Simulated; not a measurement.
# HfC/BP/TaC: conductance against the thickness of the layer, part 2 of 6

Aim: the conductance of HfC/BP/TaC junctions as the barrier thickens. The lower electrode is HfC rock salt(111), the upper one TaC rock salt(111); the barrier is BP zinc blende(111) (whole bilayers). In the first transport cell, after relaxation, the nearest pair of electrode and barrier is C–P at 2.42 Å, at a slant, at the lower face and C–B at 2.90 Å, at a slant, too long for a bond, at the upper one. A gap without bonds adds to the barrier. All share a net of side 3.217 Å, which strains the lower electrode by -2.2 %, the upper one by +1.6 % and the barrier by +0.0 %, against typed lattice constants near PBE's. The first steps treat the bulk electrodes alone.

PBE DFT, plane waves, PAW files (the session's first sound run).

So far: The structure; The strained electrode, electrode HfC rock salt(111).

The structure was built from a prototype and need not be the compound's stable phase.

### Step 3. Layer spacing of the electrode, electrode TaC rock salt(111)

System of this step: TaC. It takes space group R-3m (No. 166, trigonal). The conventional cell has a = 3.217 Å, b = 3.217 Å, c = 7.675 Å, α = 90.00°, β = 90.00°, γ = 120.00°. Nearest to Ta lie 6 C at 2.26 Å. C has 6 Ta at 2.26 Å nearest. Farther neighbours are not listed.

The electrode is held to the junction's net and relaxed along the normal; its spacing is used for the ideal lead layers.

The input, input.yaml:

```yaml
crystal:
  lattice:
    - [3.217, 0.0, 0.0]
    - [-1.6085, 2.786003724, 0.0]
    - [0.0, 0.0, 7.6752929987]
  atoms:
    - { symbol: Ta, position: [0.0, 0.0, 0.0] }
    - { symbol: C, position: [0.3333333333, 0.6666666667, 0.1666666667] }
    - { symbol: Ta, position: [0.6666666667, 0.3333333333, 0.3333333333] }
    - { symbol: C, position: [0.0, 0.0, 0.5] }
    - { symbol: Ta, position: [0.3333333333, 0.6666666667, 0.6666666667] }
    - { symbol: C, position: [0.6666666667, 0.3333333333, 0.8333333333] }
kpoints:
  mp_grid: { grid: [12, 12, 4] }
scf:
  occupations: { method: fermi_dirac, width: 0.1 }
  max_iter: 150
hamiltonian:
  xc: pbe
relax:
  f_tol: 0.01
  max_steps: 40
  cell: { fix: [a, b, angles] }
```

Launch:

```
$ dft run input.yaml --threads 4 --pin off --max-ram 10240MiB --backend cpu --events-out ev --progress --plain --runs-dir out
```

Numbers of over 12 decimals in the logs are rounded to 6 here.

Output:

```text
[...]
Crystal: 6 atoms, lattice volume = 68.790 Å³
Basis set: ecut = 420 eV, 1369 PW (Γ), exchange–correlation on 48×48×108 points (8 copies of the dense FFT grid, shifted against one another)
Bands: 32, of which v1, the nominal top of the filled ones, is band 26 counted from 1 (25 counted from 0)
Symmetry: 36 space group operations
[...]
k-points: 69 of 576
[...]
SCF iter   1: F=—  HF=-30553.125398 eV  |F-HF|=—  |Δ(HF+E_count)|=         —  Δρ=2.26e-3  dr2=3.47e-3  ethr=1.77e-3  ⟨swp⟩=5.2  Hψ=8998  notcnv=0
[...]
SCF iter   6: F=-30553.124965 eV  HF=-30553.124965 eV  |F-HF|=4.83e-9  |Δ(HF+E_count)|=   2.08e-9  Δρ=4.24e-6  dr2=8.43e-9  ethr=1.96e-10  ⟨swp⟩=3.9  Hψ=6385  notcnv=0
SCF 1 converged in 6 iterations: F = -30553.124965 eV  dr2 = 8.43e-9
[...]
relax step   1: F+E_penalty+E_count = -30553.12496487 eV  Δ(F+E_penalty+E_count) = +0.000e0 eV  max|allowed force component| = 2.330e-26 eV/Å  Δτ_max = 0.0000 Å  P = -6.965 GPa  Ω = 68.790 Å³  fix = [a, b, alpha, beta, gamma]  reactions: a -10.019, b -10.019 GPa  (6 SCF iters, dr2 threshold 1.00e-7 eV, accepted)
Crystal: 6 atoms, lattice volume = 68.542 Å³
[...]
SCF iter   4: F=-30553.125219 eV  HF=-30553.125219 eV  |F-HF|=2.40e-9  |Δ(HF+E_count)|=   8.66e-7  Δρ=1.09e-5  dr2=6.01e-8  ethr=1.18e-9  ⟨swp⟩=4.9  Hψ=8010  notcnv=0
SCF 2 converged in 4 iterations: F = -30553.125219 eV  dr2 = 6.01e-8
relax step   2: F+E_penalty+E_count = -30553.12521855 eV  Δ(F+E_penalty+E_count) = -2.537e-4 eV  max|allowed force component| = 1.288e-26 eV/Å  Δτ_max = 0.0000 Å  P = -5.875 GPa  Ω = 68.542 Å³  energy of the carried Pulay correction = +4.432e-4 eV  fix = [a, b, alpha, beta, gamma]  (4 SCF iters, dr2 threshold 6.00e-7 eV, rejected (line search))
Crystal: 6 atoms, lattice volume = 68.682 Å³
[...]
SCF iter   6: F=-30553.125450 eV  HF=-30553.125450 eV  |F-HF|=1.46e-11  |Δ(HF+E_count)|=  2.55e-11  Δρ=2.15e-7  dr2=2.61e-11  ethr=1.00e-12  ⟨swp⟩=5.0  Hψ=7743  notcnv=0
SCF 3 converged in 6 iterations: F = -30553.125450 eV  dr2 = 2.61e-11
relax step   3: F+E_penalty+E_count = -30553.12544960 eV  Δ(F+E_penalty+E_count) = -4.847e-4 eV  max|allowed force component| = 3.490e-28 eV/Å  Δτ_max = 0.0000 Å  P = -6.492 GPa  Ω = 68.682 Å³  energy of the carried Pulay correction = +1.933e-4 eV  fix = [a, b, alpha, beta, gamma]  reactions: a -9.736, b -9.736 GPa  (6 SCF iters, accepted)
[...]
SCF iter   3: F=-30553.125251 eV  HF=-30553.125251 eV  |F-HF|=4.73e-11  |Δ(HF+E_count)|=   4.79e-9  Δρ=5.73e-7  dr2=4.21e-11  ethr=1.00e-12  ⟨swp⟩=3.0  Hψ=9068  notcnv=0
SCF 4 converged in 3 iterations: F = -30553.125251 eV  dr2 = 4.21e-11
relax step   4: F+E_penalty+E_count = -30553.12525068 eV  Δ(F+E_penalty+E_count) = +1.989e-4 eV  max|allowed force component| = 8.257e-28 eV/Å  Δτ_max = 0.0000 Å  P = -6.495 GPa  Ω = 68.682 Å³  fix = [a, b, alpha, beta, gamma]  reactions: a -9.738, b -9.738 GPa  stress off target by 9.92e-3 GPa on what of the cell is left free  SCF on the basis re-selected at this cell (its energy is not comparable with the rows above)  (3 SCF iters)
[...]
SCF converged after 3 iterations
Free energy (F): -30553.125251 eV
[...]
Internal energy: -30553.065374 eV  (E = F + TS)
E sigma→0 (E₀):  -30553.095312 eV
Entropy (-TS):   -0.059876 eV (-9.979 meV/atom)
Fermi energy:    19.275788 eV
[...]
--- Stress (GPa, compression-positive) ---
       -9.737735       0.000000       0.000000
        0.000000      -9.737735      -0.000000
        0.000000      -0.000000      -0.009920
  P = ⅓ Tr σ = -6.4951 GPa (-64.951 kbar)
--- Relaxed structure (3 steps of the walk, 2 accepted, 1 SCFs on fresh bases) ---
[...]
cell:  # Å, volume = 68.6821 Å³
    - [3.217000, 0, 0]
    - [-1.608500, 2.786004, 0]
    - [0, 0, 7.663210]
  atoms:
    - { symbol: Ta, position: [0, 0, 0] }
    - { symbol: C, position: [0.333333, 0.666667, 0.166667] }
    - { symbol: Ta, position: [0.666667, 0.333333, 0.333333] }
    - { symbol: C, position: [0, 0, 0.500000] }
    - { symbol: Ta, position: [0.333333, 0.666667, 0.666667] }
    - { symbol: C, position: [0.666667, 0.333333, 0.833333] }
```

Run time: 3.4 s. Hardware: 4 threads of Intel Xeon 6975P-C (Granite Rapids), shared host; peak memory 0.53 GiB; 12 s of CPU time.

The steps of the relaxation:

```
step  energy less that of the first step (eV)  largest force component (eV/Å)  pressure (GPa)  volume (Å³)
   1                                   0.0000                          0.0000           -6.97        68.79
   2                                  -0.0003                          0.0000           -5.88        68.54
   3                                  -0.0005                          0.0000           -6.49        68.68
  4*                                  -0.0003                          0.0000           -6.50        68.68
```

Relaxation steps marked * repeat the geometry before them on a plane-wave basis chosen anew for their cell, so energy and pressure can jump there. Relaxation step 2 was tried and not accepted.

Forces are held to the 36 operations that the run works with; a distortion that breaks them can't arise in this run.

```
conventional cell, symmetrised  before  after  change
                         a (Å)   3.217  3.217  +0.0 %
                         b (Å)   3.217  3.217  +0.0 %
                         c (Å)   7.675  7.663  -0.2 %
              volume (Å³/atom)   11.47  11.45  -0.2 %
```

Final coordinates:

```cif
data_structure
_symmetry_space_group_name_H-M 'P 1'
_symmetry_Int_Tables_number 1
_cell_length_a 3.2170
_cell_length_b 3.2170
_cell_length_c 7.6632
_cell_angle_alpha 90.000
_cell_angle_beta 90.000
_cell_angle_gamma 120.000
_cell_volume 68.68
loop_
_atom_site_label
_atom_site_type_symbol
_atom_site_fract_x
_atom_site_fract_y
_atom_site_fract_z
_atom_site_occupancy
Ta1 Ta 0.00000 0.00000 0.00000 1
C2 C 0.33333 0.66667 0.16667 1
Ta3 Ta 0.66667 0.33333 0.33333 1
C4 C 0.00000 0.00000 0.50000 1
Ta5 Ta 0.33333 0.66667 0.66667 1
C6 C 0.66667 0.33333 0.83333 1
```

This step gave:

* free energy: -30553.1253 eV
* Fermi energy: 19.28 eV
* pressure: -6.495 GPa

### Step 4. Relaxation

System of this step: HfC/BP/TaC. The cell holds 14 atoms: 2 Hf, 4 C, 3 P, 3 B and 2 Ta. Cell: a = 3.217 Å, b = 3.217 Å, c = 32.037 Å, α = 90.0°, β = 90.0°, γ = 120.0°. Vacuum lies along c.

Tunnelling depends exponentially on distance, so the interfaces are relaxed first. A short slab in vacuum serves: only the barrier and the layers next to it are taken over, and later cells can add or drop layers in the barrier's middle. The dipole correction removes the field that unlike faces would set up across the vacuum.

The input, input.yaml:

```yaml
crystal:
  lattice:
    - [3.217, 0.0, 0.0]
    - [-1.6085, 2.786003724, 0.0]
    - [0.0, 0.0, 32.0366296239]
  atoms:
    - { symbol: Hf, position: [0.33333333, 0.66666667, 0.2497141583] }
    - { symbol: C, position: [0.66666667, 0.33333333, 0.2922480524] }
    - { symbol: Hf, position: [0.0, 0.0, 0.3347819466] }
    - { symbol: C, position: [0.33333333, 0.66666667, 0.3773158407] }
    - { symbol: P, position: [0.66666667, 0.33333333, 0.4116515375] }
    - { symbol: B, position: [0.0, 0.0, 0.432152568] }
    - { symbol: P, position: [0.0, 0.0, 0.4936556594] }
    - { symbol: B, position: [0.33333333, 0.66666667, 0.5141566899] }
    - { symbol: P, position: [0.33333333, 0.66666667, 0.5756597813] }
    - { symbol: B, position: [0.66666667, 0.33333333, 0.5961608118] }
    - { symbol: C, position: [0.0, 0.0, 0.6304965086] }
    - { symbol: Ta, position: [0.33333333, 0.66666667, 0.6704262863] }
    - { symbol: C, position: [0.66666667, 0.33333333, 0.710356064] }
    - { symbol: Ta, position: [0.0, 0.0, 0.7502858417] }
kpoints:
  mp_grid: { grid: [8, 8, 1] }
scf:
  occupations: { method: fermi_dirac, width: 0.1 }
  max_iter: 150
hamiltonian:
  xc: pbe
efield:
  axis: 3
  dipole_correction: true
relax:
  f_tol: 0.04
  max_steps: 60
output:
  forces: true
```

Output:

```text
[...]
Crystal: 14 atoms, lattice volume = 287.131 Å³
Basis set: ecut = 420 eV, 5699 PW (Γ), exchange–correlation on 48×48×432 points (8 copies of the dense FFT grid, shifted against one another)
Bands: 73, of which v1, the nominal top of the filled ones, is band 59 counted from 1 (58 counted from 0)
Symmetry: 6 space group operations
[...]
k-points: 10 of 64 (time reversal used)
[...]
SCF iter   1: F=—  HF=-55040.989753 eV  |F-HF|=—  |Δ(HF+E_count)|=         —  Δρ=1.37e-2  dr2=4.45e1  ethr=1.77e-3  p=0.009 e·Å  D=5.90e-3 V/Å  ΔV_dip=-0.19 eV  dr2_dipole=4.84e1  V_vac-E_F(+/−)=4.96/5.16 eV  ⟨swp⟩=8.2  Hψ=3713  notcnv=0  defer=2
efield: sawtooth ramp at fractional position 0.9500 (placed from the atoms, in the widest stretch of the axis that holds none; the zero of the levels goes with the place), width 0.1000; the density the first Hamiltonian is built on has a dipole p = 0.009 e·Å; the dipole correction subtracts the counter field D = 5.90e-3 V/Å, which shifts the + side's vacuum level by -0.19 eV against the − side's; the planar-averaged density in the ramp window peaks in size at 1.2e-4 e/Å³
[...]
SCF iter   2: F=—  HF=-55040.682737 eV  |F-HF|=—  |Δ(HF+E_count)|=   3.07e-1  Δρ=8.01e-3  dr2=1.26e1  ethr=1.77e-3  p=-0.034 e·Å  D=-2.14e-2 V/Å  ΔV_dip=0.69 eV  dr2_dipole=1.55e1  V_vac-E_F(+/−)=4.98/4.30 eV  ⟨swp⟩=2.7  Hψ=1024  notcnv=0  defer=10
[...]
SCF iter   8: F=-55040.603932 eV  HF=-55040.603962 eV  |F-HF|=2.96e-5  |Δ(HF+E_count)|=   4.51e-6  Δρ=4.19e-5  dr2=2.41e-5  ethr=3.39e-8  p=-0.018 e·Å  D=-1.13e-2 V/Å  ΔV_dip=0.36 eV  dr2_dipole=3.20e-6  V_vac-E_F(+/−)=4.82/4.46 eV  ⟨swp⟩=4.3  Hψ=3333  notcnv=0
SCF 1 converged in 8 iterations: F = -55040.603932 eV  dr2 = 2.41e-5
[...]
relax step   1: F+E_penalty+E_count = -55040.60393248 eV  Δ(F+E_penalty+E_count) = +0.000e0 eV  max|allowed force component| = 2.622e0 eV/Å  Δτ_max = 0.0000 Å  (8 SCF iters, dr2 threshold 4.00e-5 eV, accepted)
[...]
SCF iter   1: F=—  HF=-55041.745515 eV  |F-HF|=—  |Δ(HF+E_count)|=         —  Δρ=1.56e-2  dr2=1.19e1  ethr=3.10e-3  p=-0.018 e·Å  D=-1.13e-2 V/Å  ΔV_dip=0.36 eV  dr2_dipole=4.83e0  V_vac-E_F(+/−)=4.96/4.60 eV  ⟨swp⟩=6.0  Hψ=2084  notcnv=0  defer=3
efield: sawtooth ramp at fractional position 0.9500 (handed on by an earlier solve), width 0.1000; the density the first Hamiltonian is built on has a dipole p = -0.018 e·Å; the dipole correction subtracts the counter field D = -1.13e-2 V/Å, which shifts the + side's vacuum level by +0.36 eV against the − side's; the planar-averaged density in the ramp window peaks in size at 9.7e-6 e/Å³
[...]
SCF iter   2: F=—  HF=-55041.481692 eV  |F-HF|=—  |Δ(HF+E_count)|=   2.64e-1  Δρ=7.20e-3  dr2=3.56e-1  ethr=3.10e-3  p=-0.011 e·Å  D=-7.07e-3 V/Å  ΔV_dip=0.23 eV  dr2_dipole=5.67e-2  V_vac-E_F(+/−)=4.69/4.46 eV  ⟨swp⟩=2.1  Hψ=996  notcnv=0  defer=15
[...]
SCF iter   8: F=-55041.440295 eV  HF=-55041.440344 eV  |F-HF|=4.93e-5  |Δ(HF+E_count)|=   5.43e-6  Δρ=5.91e-5  dr2=4.38e-5  ethr=8.47e-8  p=-0.010 e·Å  D=-6.19e-3 V/Å  ΔV_dip=0.20 eV  dr2_dipole=2.85e-6  V_vac-E_F(+/−)=4.73/4.53 eV  ⟨swp⟩=3.9  Hψ=3110  notcnv=0
SCF 2 converged in 8 iterations: F = -55041.440295 eV  dr2 = 4.38e-5
relax step   2: F+E_penalty+E_count = -55041.44029466 eV  Δ(F+E_penalty+E_count) = -8.364e-1 eV  max|allowed force component| = 2.068e0 eV/Å  Δτ_max = 0.1948 Å  (8 SCF iters, dr2 threshold 1.00e-4 eV, accepted)
SCF iter   1: F=—  HF=-55042.169586 eV  |F-HF|=—  |Δ(HF+E_count)|=         —  Δρ=1.55e-2  dr2=6.87e0  ethr=3.10e-3  p=-0.010 e·Å  D=-6.18e-3 V/Å  ΔV_dip=0.20 eV  dr2_dipole=4.09e-3  V_vac-E_F(+/−)=4.76/4.56 eV  ⟨swp⟩=5.6  Hψ=2024  notcnv=0  defer=8
[...]
SCF iter   7: F=-55041.933998 eV  HF=-55041.934033 eV  |F-HF|=3.51e-5  |Δ(HF+E_count)|=   1.16e-5  Δρ=6.51e-5  dr2=4.17e-5  ethr=8.47e-8  p=-0.011 e·Å  D=-7.15e-3 V/Å  ΔV_dip=0.23 eV  dr2_dipole=2.57e-8  V_vac-E_F(+/−)=4.77/4.54 eV  ⟨swp⟩=4.1  Hψ=3051  notcnv=0
WARN: efield: at this solve's end the planar-averaged density reaches 1.24e-5 e/Å³ inside the ramp window [0.9188, 0.0812] (bound 1e-5 e/Å³); the window's nearer edge stands 5.30 Å from this solve's nearest atom along the axis. Its work functions, free energy, forces, stress, dipole, levels and responses can be off, and this figure does not tell by how much. A short vacuum, a low `basis.ecutwfc` or `basis.ecutrho_ratio` and negative occupations (`scf.occupations.method`) can put density there. See the manual's quickstart, § The vacuum guard
SCF 3 converged in 7 iterations: F = -55041.933998 eV  dr2 = 4.17e-5
relax step   3: F+E_penalty+E_count = -55041.93399814 eV  Δ(F+E_penalty+E_count) = -4.937e-1 eV  max|allowed force component| = 1.582e0 eV/Å  Δτ_max = 0.1948 Å  (7 SCF iters, dr2 threshold 1.00e-4 eV, accepted)
[... from here on, the SCF cycles and remarks between the steps are left out ...]
relax step   4: F+E_penalty+E_count = -55042.34294555 eV  Δ(F+E_penalty+E_count) = -4.089e-1 eV  max|allowed force component| = 8.030e-1 eV/Å  Δτ_max = 0.1955 Å  (7 SCF iters, dr2 threshold 1.00e-4 eV, accepted)
relax step   5: F+E_penalty+E_count = -55042.52823315 eV  Δ(F+E_penalty+E_count) = -1.853e-1 eV  max|allowed force component| = 6.510e-1 eV/Å  Δτ_max = 0.2000 Å  (7 SCF iters, dr2 threshold 1.00e-4 eV, accepted)
relax step   6: F+E_penalty+E_count = -55042.60278469 eV  Δ(F+E_penalty+E_count) = -7.455e-2 eV  max|allowed force component| = 2.282e-1 eV/Å  Δτ_max = 0.1913 Å  (7 SCF iters, dr2 threshold 1.00e-4 eV, accepted)
relax step   7: F+E_penalty+E_count = -55042.60796052 eV  Δ(F+E_penalty+E_count) = -5.176e-3 eV  max|allowed force component| = 5.806e-2 eV/Å  Δτ_max = 0.0553 Å  (7 SCF iters, dr2 threshold 6.40e-6 eV, accepted)
relax step   8: F+E_penalty+E_count = -55042.60835759 eV  Δ(F+E_penalty+E_count) = -3.971e-4 eV  max|allowed force component| = 4.556e-2 eV/Å  Δτ_max = 0.0053 Å  (6 SCF iters, accepted)
relax step   9: F+E_penalty+E_count = -55042.60905634 eV  Δ(F+E_penalty+E_count) = -6.988e-4 eV  max|allowed force component| = 7.170e-2 eV/Å  Δτ_max = 0.0088 Å  (8 SCF iters, accepted)
relax step  10: F+E_penalty+E_count = -55042.61551022 eV  Δ(F+E_penalty+E_count) = -6.454e-3 eV  max|allowed force component| = 3.786e-1 eV/Å  Δτ_max = 0.0609 Å  (8 SCF iters, dr2 threshold 3.17e-6 eV, accepted)
relax step  11: F+E_penalty+E_count = -55042.59591567 eV  Δ(F+E_penalty+E_count) = +1.959e-2 eV  max|allowed force component| = 7.336e-1 eV/Å  Δτ_max = 0.0829 Å  (7 SCF iters, dr2 threshold 1.00e-4 eV, rejected (line search))
relax step  12: F+E_penalty+E_count = -55042.62692193 eV  Δ(F+E_penalty+E_count) = -1.141e-2 eV  max|allowed force component| = 4.599e-1 eV/Å  Δτ_max = 0.0414 Å  (10 SCF iters, accepted)
relax step  13: F+E_penalty+E_count = -55042.60819198 eV  Δ(F+E_penalty+E_count) = +1.873e-2 eV  max|allowed force component| = 6.125e-1 eV/Å  Δτ_max = 0.0959 Å  (7 SCF iters, dr2 threshold 1.00e-4 eV, rejected (line search))
relax step  14: F+E_penalty+E_count = -55042.64554780 eV  Δ(F+E_penalty+E_count) = -1.863e-2 eV  max|allowed force component| = 9.617e-2 eV/Å  Δτ_max = 0.0479 Å  (10 SCF iters, accepted)
relax step  15: F+E_penalty+E_count = -55042.64701253 eV  Δ(F+E_penalty+E_count) = -1.465e-3 eV  max|allowed force component| = 1.604e-1 eV/Å  Δτ_max = 0.0500 Å  (9 SCF iters, accepted)
relax step  16: F+E_penalty+E_count = -55042.64949219 eV  Δ(F+E_penalty+E_count) = -2.480e-3 eV  max|allowed force component| = 1.617e-2 eV/Å  Δτ_max = 0.0129 Å  (7 SCF iters, dr2 threshold 1.61e-6 eV, accepted)
[...]
SCF iter   2: F=-55042.649492 eV  HF=-55042.649492 eV  |F-HF|=2.00e-7  |Δ(HF+E_count)|=   3.37e-5  Δρ=2.25e-6  dr2=9.85e-8  ethr=6.75e-11  p=-0.010 e·Å  D=-6.29e-3 V/Å  ΔV_dip=0.20 eV  dr2_dipole=7.64e-8  V_vac-E_F(+/−)=4.76/4.56 eV  ⟨swp⟩=5.8  Hψ=2783  notcnv=0
[...]
SCF 17 converged in 2 iterations: F = -55042.649492 eV  dr2 = 9.85e-8
relax step  17: F+E_penalty+E_count = -55042.64949213 eV  Δ(F+E_penalty+E_count) = +6.419e-8 eV  max|allowed force component| = 1.618e-2 eV/Å  Δτ_max = 0.0000 Å  (2 SCF iters, accepted)
SCF converged after 2 iterations
Free energy (F): -55042.649492 eV
[...]
Internal energy: -55042.397617 eV  (E = F + TS)
E sigma→0 (E₀):  -55042.523555 eV
Entropy (-TS):   -0.251875 eV (-17.991 meV/atom)
Fermi energy:    6.969598 eV
Dipole field:    D = -0.005979 V/Å  (p = -0.009487 e·Å, saw-weighted, corrected)
Work function:   Φ+ = 4.7537 eV   Φ− = 4.5623 eV
Levels:          The Fermi level and band energies are counted from a zero that moves with the ramp; work functions are not
Vacuum region:   at the solve's end the planar-averaged density reaches 2.70e-5 e/Å³ inside the ramp window [0.9188, 0.0812] (bound 1e-5 e/Å³)
[...]
--- Forces (eV/Å), atoms counted from 1 ---
  atom   1  Hf    -0.00000000     0.00000000     0.00217228
  atom   2  C      0.00000000    -0.00000000    -0.00991767
  atom   3  Hf    -0.00000000     0.00000000    -0.00549086
  atom   4  C     -0.00000000     0.00000000    -0.00356622
  atom   5  P      0.00000000    -0.00000000     0.00828396
  atom   6  B      0.00000000    -0.00000000     0.01616663
  atom   7  P     -0.00000000     0.00000000     0.01416912
  atom   8  B      0.00000000    -0.00000000    -0.00442219
  atom   9  P     -0.00000000     0.00000000    -0.00901452
  atom  10  B      0.00000000    -0.00000000    -0.00329534
  atom  11  C      0.00000000    -0.00000000    -0.00747574
  atom  12  Ta     0.00000000    -0.00000000     0.00304231
  atom  13  C     -0.00000000     0.00000000    -0.00388559
  atom  14  Ta     0.00000000    -0.00000000     0.00311469
  max |Σ_I F_I| component: 1.19e-4 eV/Å
--- Relaxed structure (17 steps of the walk, 15 accepted, 0 SCFs on fresh bases) ---
  F+E_penalty+E_count = -55042.64949213 eV   max|allowed force component| = 1.618e-2 eV/Å
  atoms:
    - { symbol: Hf, position: [0.333333, 0.666667, 0.237650] }
    - { symbol: C, position: [0.666667, 0.333333, 0.272980] }
    - { symbol: Hf, position: [-6.182259325609404e-18, -1.3028127166247821e-17, 0.322018] }
    - { symbol: C, position: [0.333333, 0.666667, 0.357317] }
    - { symbol: P, position: [0.666667, 0.333333, 0.405500] }
    - { symbol: B, position: [4.2688267953129034e-18, -1.3028127166248e-17, 0.428841] }
    - { symbol: P, position: [4.4028981422623984e-18, -1.3028127166248014e-17, 0.490465] }
    - { symbol: B, position: [0.333333, 0.666667, 0.510793] }
    - { symbol: P, position: [0.333333, 0.666667, 0.573838] }
    - { symbol: B, position: [0.666667, 0.333333, 0.588542] }
    - { symbol: C, position: [3.84570668065058e-17, -1.3028127166248014e-17, 0.658107] }
    - { symbol: Ta, position: [0.333333, 0.666667, 0.688565] }
    - { symbol: C, position: [0.666667, 0.333333, 0.736189] }
    - { symbol: Ta, position: [2.779937498575257e-17, -1.3028127166248014e-17, 0.768257] }
```

The job ended after 41 s (4 threads; peak memory 0.93 GiB).

[end of part 2 of 6]

[Logs are printed without paths, hosts, clocks, repeated set-up lines and the standing remarks that a program may print on its own settings, such as how far it seeks lower states.]

[Hosts, paths, dates, database ids (printed as entryN), source tags and the programs' standing remarks are cut or masked in the printed files.]
